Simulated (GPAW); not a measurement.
# Near-edge structure at the Fe K edge of LiFeN (P-6m2), part 2 of 3

Aim: the dependence of the Fe K near-edge features of LiFeN (P-6m2) on volume.

GPAW 26.7.0; X-ray absorption from dipole matrix elements to empty bands, plane-wave PAW LDA.

So far. Step 2 (Ground state of the crystal): The mesh shows no gap, so the system is treated as a metal and the core electron is put at the Fermi level (neutral cell).

### Step 4. Spectrum with XCH, Fe atom 1

The holes are 5.4 Å apart. In GPAW the data set carries the hole's charge, so charge=0 means a charged cell and charge=-1 a neutral one. The excited electron is kept in the cell, where it fills the lowest empty states and screens the hole. After the field has converged, empty bands are computed with the density fixed and the dipole matrix elements are summed.

The absorber has 3 N at 1.79 Å (trigonal planar, site symmetry -6m2).

xas.py reads:

```python
import numpy as np
from ase import Atoms
from ase.parallel import parprint, paropen
from gpaw import GPAW, PW, FermiDirac, Mixer, MixerDif, setup_paths
from gpaw.test import gen
setup_paths.insert(0, '.')
gen('Fe', name='fch1s', xcname='LDA', corehole=(1, 0, 1), write_xml=True)
from gpaw.mpi import world
world.barrier()

atoms = Atoms('Fe6N6Li6',
    cell=[[4.65090052, -2.68519867, 0],
     [0, 5.37039733, 4.145339],
     [-0, -5.37039733, 4.145339]],
    scaled_positions=[[0, 0.41666667, 0.08333333],
     [0.66666667, 0.08333333, 0.41666667],
     [0.33333333, 0.75, 0.75],
     [0.33333333, 0.25, 0.25],
     [0, 0.91666667, 0.58333333],
     [0.66666667, 0.58333333, 0.91666667],
     [0.33333333, 0.58333333, 0.91666667],
     [0, 0.25, 0.25],
     [0.66666667, 0.91666667, 0.58333333],
     [0.33333333, 0.08333333, 0.41666667],
     [0, 0.75, 0.75],
     [0.66666667, 0.41666667, 0.08333333],
     [0, 0, 0],
     [0.66666667, 0.66666667, 0.33333333],
     [0.33333333, 0.33333333, 0.66666667],
     [0.33333333, 0.83333333, 0.16666667],
     [0, 0.5, 0.5],
     [0.66666667, 0.16666667, 0.83333333]],
    magmoms=[4.0, 4.0, 4.0, -4.0, -4.0, -4.0, 0.0, 0.0, 0.0, 0.0, 0.0, 0.0, 0.0, 0.0, 0.0, 0.0, 0.0, 0.0],
    pbc=True)
atoms.calc = calc = GPAW(legacy_gpaw=True, mode=PW(500, force_complex_dtype=True), xc='LDA', setups={0: 'fch1s'},
    kpts={'size': (4, 4, 4), 'gamma': True}, occupations=FermiDirac(0.1),
    charge=-1, mixer=MixerDif(0.05, 8, 50), maxiter=150,
    convergence={'density': 0.0001, 'eigenstates': 1e-6}, txt='scf.txt')
energy = atoms.get_potential_energy() + calc.get_reference_energy()
ef = calc.get_fermi_level()
out = dict(energy=energy, fermi=ef, forces=atoms.get_forces().tolist(), magmoms=atoms.get_magnetic_moments().tolist())
parprint(f'all-electron energy {energy:.4f} eV, Fermi level {ef:.4f} eV')
ev = np.array([[calc.get_eigenvalues(k, s) for k in range(len(calc.get_ibz_k_points()))] for s in range(calc.get_number_of_spins())])
out['homo'], out['lumo'], out['counts'] = ev[ev < ef].max(), ev[ev > ef].min(), sorted(set((ev < ef).sum((0, 2)).tolist()))
out['filled'] = (ev[:, 0] < ef).sum(1).tolist()

from ase.units import Ha
from gpaw.xas import dipole_matrix_elements
nb = int(calc.get_number_of_electrons() / 2) + 156
top, nb = nb, nb + 8 + nb // 12
nscf = calc.fixed_density(kpts={'size': (4, 4, 4), 'gamma': True}, nbands=nb,
    convergence={'bands': top, 'eigenstates': 5e-3}, maxiter=60, txt='nscf.txt')
cell = atoms.cell.array
ops = [cell.T @ U.T @ np.linalg.inv(cell.T) for U in nscf.wfs.kd.symmetry.op_scc]
E = np.arange(-6, 34, 0.1)
fwhm = np.interp(E, [4, 25], [1.25, 3.5])
Y, X, zero, highest = 0, 0, 1e9, 1e9
for spin in range(nscf.get_number_of_spins()):
    wfs = nscf.wfs
    mine = wfs.bd.get_slice()  # this rank's bands
    A = dipole_matrix_elements(wfs.setups[0])
    eps = np.zeros((wfs.kd.nibzkpts, nb))
    d = np.zeros((3, A.shape[1], wfs.kd.nibzkpts, nb), complex)
    for kpt in wfs.kpt_u:
        if kpt.s == spin and 0 in kpt.P_ani:
            eps[kpt.k, mine] = kpt.eps_n * Ha
            d[:, :, kpt.k, mine] = (kpt.weight * wfs.nspins / 2) ** 0.5 * np.inner(A, kpt.P_ani[0])
    world.sum(eps)
    world.sum(d)
    T = np.einsum('amkn,bmkn->abkn', d, d.conj()).real
    T = sum(np.einsum('ai,ijkn,bj->abkn', R, T, R) for R in ops) / len(ops)
    empty = eps > ef
    zero, highest = min(zero, eps[empty].min()), min(highest, eps[:, top - 1].min())
    lines = [(eps, T, empty)] if spin == 0 else lines + [(eps, T, empty)]
for eps, T, empty in lines:
    f = np.einsum('aakn->akn', T).reshape(3, -1)
    x = eps.ravel() - zero
    w = np.interp(x, E, fwhm) / 2.35482
    g = np.exp(-0.5 * ((E[:, None] - x) / w) ** 2) / (w * (2 * np.pi) ** 0.5)
    Y = Y + (f * empty.ravel()) @ g.T
    X = X + (f * ~empty.ravel()) @ g.T
out.update(E=E.round(2).tolist(), xas=Y.tolist(), xes=X.tolist(), zero=zero, valid=highest - zero, nk=len(eps), nb=nb)
for i in range(0, len(E), 10):
    parprint(f'{E[i]:7.2f}', *(f'{v:10.3e}' for v in Y[:, i]))
import json
with paropen('out.json', 'w') as f:
    json.dump(out, f)
```

Run with:

```bash
OMP_NUM_THREADS=1 mpirun -n 4 gpaw python xas.py
```

Numbers of over 12 decimals in the logs are rounded to 6 here.

The program printed:

```text
Input parameters:
  charge: -1
  convergence: {density: 0.0001,
                eigenstates: 1e-06}
  kpts: {gamma: True,
         size: (4, 4, 4)}
  maxiter: 150
  mixer: {backend: pulay,
          beta: 0.05,
          method: difference,
          nmaxold: 8,
          weight: 50}
  mode: {ecut: 500.0,
         force_complex_dtype: True,
         name: pw}
  occupations: {fixmagmom: False,
                name: fermi-dirac,
                width: 0.1}
  setups: {0: fch1s}

Initialize ...

[... PAW data sets ...]

Reference energy: -210237.473076  # eV

Spin-polarized calculation.
Initial magnetic moment: 0.000000

[... convergence settings ...]
Symmetries present (total): 1
  [... symmetry matrices ...]

64 k-points: 4 x 4 x 4 Monkhorst-Pack grid + [1/8,1/8,1/8]
36 k-points in the irreducible part of the Brillouin zone
       k-points in crystal coordinates                weights
   0:     0.00000000    0.00000000    0.00000000          1/64
   1:     0.00000000    0.00000000    0.25000000          2/64
   2:     0.00000000    0.00000000    0.50000000          1/64
   3:     0.00000000    0.25000000   -0.25000000          2/64
   4:     0.00000000    0.25000000    0.00000000          2/64
   5:     0.00000000    0.25000000    0.25000000          2/64
   6:     0.00000000    0.25000000    0.50000000          2/64
   7:     0.00000000    0.50000000    0.00000000          1/64
   8:     0.00000000    0.50000000    0.25000000          2/64
   9:     0.00000000    0.50000000    0.50000000          1/64
          ...
  35:     0.50000000    0.50000000    0.50000000          1/64

Wave functions: Plane wave expansion
  Cutoff energy: 500.000 eV
  Number of coefficients (min, max): 5218, 5276
  Pulay-stress correction: 0.000000 eV/Ang^3 (de/decut=0.000000)
  Using FFTW library
  Wavefunction extrapolation:
    Improved wavefunction reuse through dual PAW basis

Occupation numbers: Fermi-Dirac:
  width: 0.1000  # eV

Eigensolver
   Davidson(niter=2)

Densities:
  Coarse grid: 28*35*35 grid
  Fine grid: 56*70*70 grid
  Total Charge: 0.000000

Density mixing:
  Method: difference
  Backend: pulay
  Linear mixing parameter: 0.05
  old densities: 8
  Width of damping distribution: 1.1
  Damping of long wavelength oscillations: 50

[... Hamiltonian set-up ...]
Number of atoms: 18
Number of atomic orbitals: 102
Number of bands in calculation: 55
Number of valence electrons: 85
Bands to converge: occupied

... initialized

Initializing position-dependent things.

Density initialized from atomic densities
Creating initial wave functions:
  55 bands from LCAO basis set

           Fe
          N      N
             FeLi
            N  Fe
          Li     Li
           FLi

          N  FLi N
            N
          Li   Fe

Atomic positions and initial magnetic moments

Positions:
   0 Fe     0.000000    1.790132    2.072669    ( 0.0000,  0.0000,  4.0000)
   1 Fe     3.100600   -3.580265    2.072669    ( 0.0000,  0.0000,  4.0000)
   2 Fe     1.550300   -0.895066    6.218008    ( 0.0000,  0.0000,  4.0000)
   3 Fe     1.550300   -0.895066    2.072669    ( 0.0000,  0.0000, -4.0000)
   4 Fe     0.000000    1.790132    6.218008    ( 0.0000,  0.0000, -4.0000)
   5 Fe     3.100600   -3.580265    6.218008    ( 0.0000,  0.0000, -4.0000)
   6 N      1.550300   -2.685199    6.218008    ( 0.0000,  0.0000,  0.0000)
[...]
15 Li     1.550300    2.685199    4.145339    ( 0.0000,  0.0000,  0.0000)
  16 Li     0.000000    0.000000    4.145339    ( 0.0000,  0.0000,  0.0000)
  17 Li     3.100600   -5.370397    4.145339    ( 0.0000,  0.0000,  0.0000)

Unit cell:
           periodic     x           y           z      points  spacing
  1. axis:    yes    4.650901   -2.685199    0.000000    28     0.1661
  2. axis:    yes    0.000000    5.370397    4.145339    35     0.1768
[...]
Total magnetic moment: (0.000000, 0.000000, -0.499065)
Local magnetic moments:
   0 Fe ( 0.000000,  0.000000, -0.091314)
   1 Fe ( 0.000000,  0.000000,  0.200578)
   2 Fe ( 0.000000,  0.000000,  0.200103)
   3 Fe ( 0.000000,  0.000000, -0.267702)
   4 Fe ( 0.000000,  0.000000, -0.248365)
   5 Fe ( 0.000000,  0.000000, -0.267208)
   6 N  ( 0.000000,  0.000000, -0.003384)
   7 N  ( 0.000000,  0.000000, -0.003385)
   8 N  ( 0.000000,  0.000000, -0.004445)
   9 N  ( 0.000000,  0.000000,  0.002145)
  10 N  ( 0.000000,  0.000000,  0.002145)
  11 N  ( 0.000000,  0.000000,  0.003002)
  12 Li ( 0.000000,  0.000000,  0.000496)
  13 Li ( 0.000000,  0.000000,  0.000360)
  14 Li ( 0.000000,  0.000000,  0.000496)
  15 Li ( 0.000000,  0.000000,  0.000496)
  16 Li ( 0.000000,  0.000000,  0.000496)
  17 Li ( 0.000000,  0.000000,  0.000360)

Energy contributions relative to reference atoms: (reference = -210237.473076)

Kinetic:       +128.101517
Potential:     -124.585290
External:        +0.000000
XC:            -173.958274
Entropy (-ST):   -0.432507
Local:           +0.230763
SIC:             +0.000000
--------------------------
Free energy:   -170.643790
Extrapolated:  -170.427537

Spin contamination: 0.468624 electrons
Showing only first 2 kpts
                      Up                     Down
 Kpt  Band  Eigenvalues  Occupancy  Eigenvalues  Occupancy
  0    40      4.82586    0.94904      4.78634    0.96510
  0    41      4.84222    0.94052      4.79259    0.96293
  0    42      4.88538    0.91126      4.79928    0.96047
  0    43      4.89670    0.90167      4.84197    0.94066

  1    40      4.72175    0.98139      4.67974    0.98770
  1    41      4.81259    0.95509      4.81205    0.95532
  1    42      4.96498    0.82247      4.87016    0.92283
  1    43      5.06719    0.62507      4.90205    0.89684

Fermi level: 5.11830

No gap
No difference between direct/indirect transitions

Forces in eV/Ang:
  0 Fe   -0.00383    0.00228   -0.00001
  1 Fe    0.11827   -0.13801   -0.00001
  2 Fe    0.17865   -0.03344    0.00001
  3 Fe   -0.23462    0.05797   -0.00001
  4 Fe   -0.02651    0.01522    0.00001
  5 Fe   -0.16746    0.17425    0.00001
  6 N     0.62752    0.34587   -0.00176
[...]
15 Li    0.01815    0.01121   -0.00822
 16 Li   -0.00062   -0.02130   -0.00821
 17 Li   -0.01905    0.01099    0.02076
Scalar-relativistic atomic LDA calculation for Fe (Iron, Z=26)
Core hole in 1s state (1s occupation: 1.0)
600 radial gridpoints.
|------------------------------------------------|
|------------------------------------------------|
[... the atom generator's iteration count ...]

Energy contributions:
-------------------------
Kinetic:    +1017.191859
XC:           -46.144240
Potential:  -1978.893260
-------------------------
Total:      -1007.845641

state      eigenvalue         ekin         rmax
-----------------------------------------------
1s^1.0 :  -267.812489   339.542654        0.038
2s^2.0 :   -32.757975    64.605958        0.217
2p^6.0 :   -28.815929    64.226874        0.173
3s^2.0 :    -4.204234    14.362904        0.677
3p^6.0 :    -2.970751    12.917389        0.677
3d^6.0 :    -0.864258     8.881693        0.650
4s^2.0 :    -0.535768     1.777873        2.128
4p^0.0 :    -0.326687     1.191254        2.559
-----------------------------------------------
(units: Bohr and Hartree)

Generating PAW setup
Kinetic energy of the core from tauc = 967.165349
Cutoffs:
rc(s)=2.200
rc(p)=2.000
rc(d)=2.000
rc(vbar)=1.800
rc(comp)=2.000
rc(nct)=2.200

Kinetic energy of the core states: 960.345957
Charge: 1.0
Core electrons: 17.0
Valence electrons: 8.0
Pseudo-core charge: 0.606597
Shape function alpha=2.500
Pseudo-electron charge 4.166632
state    eigenvalue         norm
--------------------------------
4s(2) :    -0.535768     1.073068
*s    :     0.464232
4p(0) :    -0.326687     0.992560
*p    :     0.673313
3d(6) :    -0.864258     0.235650
*d    :     0.135742
--------------------------------

Diagonalizing with gridspacing h=0.050

state   all-electron     PAW
-------------------------------
4s:      -0.535768    -0.535906
4p:      -0.326687    -0.326805
3d:      -0.864258    -0.864759
*f:                   -0.021137
-------------------------------
all-electron energy -210407.9006 eV, Fermi level 5.1183 eV
  -6.00  2.529e-36  2.244e-36  1.288e-36
  -5.00  9.570e-28  8.547e-28  4.618e-28
  -4.00  1.095e-20  9.867e-21  4.988e-21
  -3.00  3.842e-15  3.507e-15  1.679e-15
  -2.00  4.226e-11  3.939e-11  1.892e-11
  -1.00  1.544e-08  1.489e-08  8.178e-09
  -0.00  2.321e-07  2.346e-07  1.620e-07
[...]
31.00  7.665e-07  7.633e-07  3.630e-07
  32.00  7.133e-07  7.078e-07  4.810e-07
  33.00  6.988e-07  6.946e-07  6.168e-07
[key lines of the parts left out:]
Converged after 50 iterations.
Dipole moment: (-0.000081, -0.250185, 0.185558) |e|*Ang
```

Elapsed: 7.3 min, on 4 MPI ranks of Intel Xeon 6975P-C (Granite Rapids), shared host; peak memory 1.1 GiB.

The Fe K spectrum, Fe atom 1, excited-electron core hole (neutral cell) (energy from the lowest empty level; intensity scaled to a mean of 1 over the first 20 eV; polarised curves are means over the symmetry-equivalent atoms):

```csv
E (eV),isotropic,ε ⊥ c,ε ∥ c
-2.0,0.00,0.00,0.00
-1.0,0.03,0.04,0.02
0.0,0.56,0.62,0.43
1.0,0.76,0.88,0.53
2.0,0.63,0.63,0.62
3.0,0.62,0.57,0.72
4.0,0.24,0.21,0.30
5.0,0.13,0.03,0.31
6.0,0.41,0.12,0.98
7.0,0.81,0.17,2.10
8.0,0.84,0.14,2.24
9.0,0.54,0.21,1.21
10.0,0.50,0.36,0.78
11.0,0.80,0.74,0.94
12.0,0.85,0.86,0.83
13.0,0.65,0.71,0.53
14.0,0.83,0.89,0.71
15.0,1.39,1.26,1.65
16.0,2.08,1.62,2.99
17.0,2.47,1.95,3.53
18.0,2.32,2.13,2.70
19.0,1.93,2.12,1.55
20.0,1.68,1.98,1.07
21.0,1.50,1.69,1.12
22.0,1.34,1.40,1.21
23.0,1.27,1.30,1.21
24.0,1.30,1.36,1.18
25.0,1.36,1.46,1.15
26.0,1.46,1.66,1.08
27.0,1.64,1.98,0.97
28.0,1.83,2.32,0.87
29.0,1.90,2.44,0.81
30.0,1.79,2.28,0.82
31.0,1.67,2.03,0.96
32.0,1.68,1.88,1.27
```

Main maxima below 30 eV (height): 0.6 eV (0.83), 7.5 eV (0.90), 11.6 eV (0.90), 17.2 eV (2.49) and 28.8 eV (1.90). A K edge sees empty p states. The weak features of the first eV are p character mixed into the empty d bands; the main 4p edge lies above them.

The total-energy difference is 7091.54 eV. The tabulated edge of the element is 7112 eV. The functional leaves an error in such absolute values: in the free atom LDA prices this hole 16.1 eV below PBE (computed apart), and PBE is itself good to a few eV.

### Step 5. Supercell without a hole, the energy reference

The cell changes for the next run, so it gets a reference energy of its own.

The cell differs from the one that the last finished run ended in (a 5.370 → 5.261 Å, b 6.784 → 6.646 Å, c 6.784 → 6.646 Å).

scf.py reads:

```python
import numpy as np
from ase import Atoms
from ase.parallel import parprint, paropen
from gpaw import GPAW, PW, FermiDirac, Mixer, MixerDif, setup_paths
from gpaw.test import gen
setup_paths.insert(0, '.')
gen('Fe', name='nch1s', xcname='LDA', corehole=(1, 0, 0), write_xml=True)
from gpaw.mpi import world
world.barrier()

atoms = Atoms('Fe6N6Li6',
    cell=[[4.55595754, -2.63038331, 0],
     [0, 5.26076663, 4.0607165],
     [-0, -5.26076663, 4.0607165]],
    scaled_positions=[[0, 0.41666667, 0.08333333],
     [0.66666667, 0.08333333, 0.41666667],
     [0.33333333, 0.75, 0.75],
     [0.33333333, 0.25, 0.25],
     [0, 0.91666667, 0.58333333],
     [0.66666667, 0.58333333, 0.91666667],
     [0.33333333, 0.58333333, 0.91666667],
     [0, 0.25, 0.25],
     [0.66666667, 0.91666667, 0.58333333],
     [0.33333333, 0.08333333, 0.41666667],
     [0, 0.75, 0.75],
     [0.66666667, 0.41666667, 0.08333333],
     [0, 0, 0],
     [0.66666667, 0.66666667, 0.33333333],
     [0.33333333, 0.33333333, 0.66666667],
     [0.33333333, 0.83333333, 0.16666667],
     [0, 0.5, 0.5],
     [0.66666667, 0.16666667, 0.83333333]],
    magmoms=[4.0, 4.0, 4.0, -4.0, -4.0, -4.0, 0.0, 0.0, 0.0, 0.0, 0.0, 0.0, 0.0, 0.0, 0.0, 0.0, 0.0, 0.0],
    pbc=True)
atoms.calc = calc = GPAW(legacy_gpaw=True, mode=PW(500, force_complex_dtype=True), xc='LDA', setups={0: 'nch1s'},
    kpts={'size': (4, 4, 4), 'gamma': True}, occupations=FermiDirac(0.1),
    charge=0, mixer=MixerDif(0.05, 8, 50), maxiter=150,
    convergence={'density': 0.0001, 'eigenstates': 1e-6}, txt='scf.txt')
energy = atoms.get_potential_energy() + calc.get_reference_energy()
ef = calc.get_fermi_level()
out = dict(energy=energy, fermi=ef, forces=atoms.get_forces().tolist(), magmoms=atoms.get_magnetic_moments().tolist())
parprint(f'all-electron energy {energy:.4f} eV, Fermi level {ef:.4f} eV')
ev = np.array([[calc.get_eigenvalues(k, s) for k in range(len(calc.get_ibz_k_points()))] for s in range(calc.get_number_of_spins())])
out['homo'], out['lumo'], out['counts'] = ev[ev < ef].max(), ev[ev > ef].min(), sorted(set((ev < ef).sum((0, 2)).tolist()))
out['filled'] = (ev[:, 0] < ef).sum(1).tolist()
import json
with paropen('out.json', 'w') as f:
    json.dump(out, f)
```

Run with:

```bash
OMP_NUM_THREADS=1 mpirun -n 4 gpaw python scf.py
```

The program printed:

```text
Input parameters:
  convergence: {density: 0.0001,
                eigenstates: 1e-06}
  kpts: {gamma: True,
         size: (4, 4, 4)}
  maxiter: 150
  mixer: {backend: pulay,
          beta: 0.05,
          method: difference,
          nmaxold: 8,
          weight: 50}
  mode: {ecut: 500.0,
         force_complex_dtype: True,
         name: pw}
  occupations: {fixmagmom: False,
                name: fermi-dirac,
[...]
*s    :     0.798577
4p(0) :    -0.052601     0.991270
*p    :     0.947399
3d(6) :    -0.284898     0.340374
*d    :     0.715102
--------------------------------

Diagonalizing with gridspacing h=0.050

state   all-electron     PAW
-------------------------------
4s:      -0.201423    -0.201507
4p:      -0.052601    -0.052622
3d:      -0.284898    -0.285412
*f:                    0.070434
-------------------------------
all-electron energy -217499.6919 eV, Fermi level 5.7469 eV
[key lines of the parts left out:]
Converged after 37 iterations.
Dipole moment: (-0.000684, 0.000409, 0.000000) |e|*Ang
Free energy:   -129.353600
Fermi level: 5.74693
```

Elapsed: 2.9 min, on 4 MPI ranks; peak memory 0.51 GiB; 12 min of CPU time.

Reference energy: -217499.692 eV with the cores included.

### Step 6. Spectrum with XCH, Fe atom 1

Shorter bonds are expected to push antibonding states and scattering resonances up, and longer ones down; the cell is scaled to test that.

Changed against the first core-hole run: volume scale from 1 to 0.94.

Changes to xas.py since step 4:

```diff
@@ -11,5 +11,5 @@
 atoms = Atoms('Fe6N6Li6',
-    cell=[[4.65090052, -2.68519867, 0],
-     [0, 5.37039733, 4.145339],
-     [-0, -5.37039733, 4.145339]],
+    cell=[[4.55595754, -2.63038331, 0],
+     [0, 5.26076663, 4.0607165],
+     [-0, -5.26076663, 4.0607165]],
     scaled_positions=[[0, 0.41666667, 0.08333333],
@@ -48,3 +48,3 @@
 from gpaw.xas import dipole_matrix_elements
-nb = int(calc.get_number_of_electrons() / 2) + 156
+nb = int(calc.get_number_of_electrons() / 2) + 149
 top, nb = nb, nb + 8 + nb // 12
```

Run with:

```bash
OMP_NUM_THREADS=1 mpirun -n 4 gpaw python xas.py
```

The program printed:

```text
Input parameters:
  charge: -1
  convergence: {density: 0.0001,
                eigenstates: 1e-06}
  kpts: {gamma: True,
         size: (4, 4, 4)}
  maxiter: 150
  mixer: {backend: pulay,
          beta: 0.05,
          method: difference,
          nmaxold: 8,
          weight: 50}
  mode: {ecut: 500.0,
         force_complex_dtype: True,
         name: pw}
  occupations: {fixmagmom: False,
[...]
4s:      -0.535768    -0.535906
4p:      -0.326687    -0.326805
3d:      -0.864258    -0.864759
*f:                   -0.021137
-------------------------------
all-electron energy -210408.0852 eV, Fermi level 5.7131 eV
  -6.00  3.975e-36  2.621e-36  7.279e-37
  -5.00  1.347e-27  9.132e-28  3.015e-28
  -4.00  1.381e-20  9.768e-21  3.721e-21
  -3.00  4.409e-15  3.317e-15  1.409e-15
[...]
32.00  7.905e-07  7.886e-07  3.400e-07
  33.00  7.301e-07  7.250e-07  4.361e-07
[key lines of the parts left out:]
Converged after 44 iterations.
Dipole moment: (0.000037, -0.243268, 0.180706) |e|*Ang
Free energy:   -170.811756
Fermi level: 5.71306
```

It took 6.6 min on 4 MPI ranks; peak memory 0.98 GiB.

```csv
E (eV),first run,this run
-2.0,0.00,0.00
-1.0,0.03,0.04
0.0,0.56,0.61
1.0,0.76,0.86
2.0,0.63,0.68
3.0,0.62,0.68
4.0,0.24,0.37
5.0,0.13,0.11
6.0,0.41,0.33
7.0,0.81,0.75
8.0,0.84,0.93
9.0,0.54,0.64
10.0,0.50,0.47
11.0,0.80,0.69
12.0,0.85,0.94
13.0,0.65,0.75
14.0,0.83,0.68
15.0,1.39,1.03
16.0,2.08,1.65
17.0,2.47,2.29
18.0,2.32,2.55
19.0,1.93,2.29
20.0,1.68,1.91
21.0,1.50,1.71
22.0,1.34,1.56
23.0,1.27,1.40
24.0,1.30,1.32
25.0,1.36,1.34
26.0,1.46,1.40
27.0,1.64,1.48
28.0,1.83,1.64
29.0,1.90,1.83
30.0,1.79,1.94
31.0,1.67,1.88
32.0,1.68,1.76
```

The scaled spectrum changes by 13 % r.m.s. A shift of +0.4 eV leaves 8 %. The highest intensity below 24 eV goes from 17.2 eV (2.49) to 17.9 eV (2.55).

The photon energy of the zero moves by +0.07 eV.

(Part 2 of 3 ends here.)

[Banner, clock and machine lines of the logs are left out without a mark of their own.]

[Logs are printed without paths, hosts, clocks, repeated set-up lines and the standing remarks that a program may print on its own settings, such as how far it seeks lower states.]

[Hosts, paths, dates, database ids (printed as entryN), source tags and the programs' standing remarks are cut or masked in the printed files.]

[Lists of maxima count a maximum above −3 eV only where it reaches 4 % of the highest in the window and stands out from its surroundings by 2 % of it (1.5 % where it reaches 55 %); shoulders and weaker maxima are passed over, and of the rest the first, up to two pre-edge ones and the few strongest are named.]
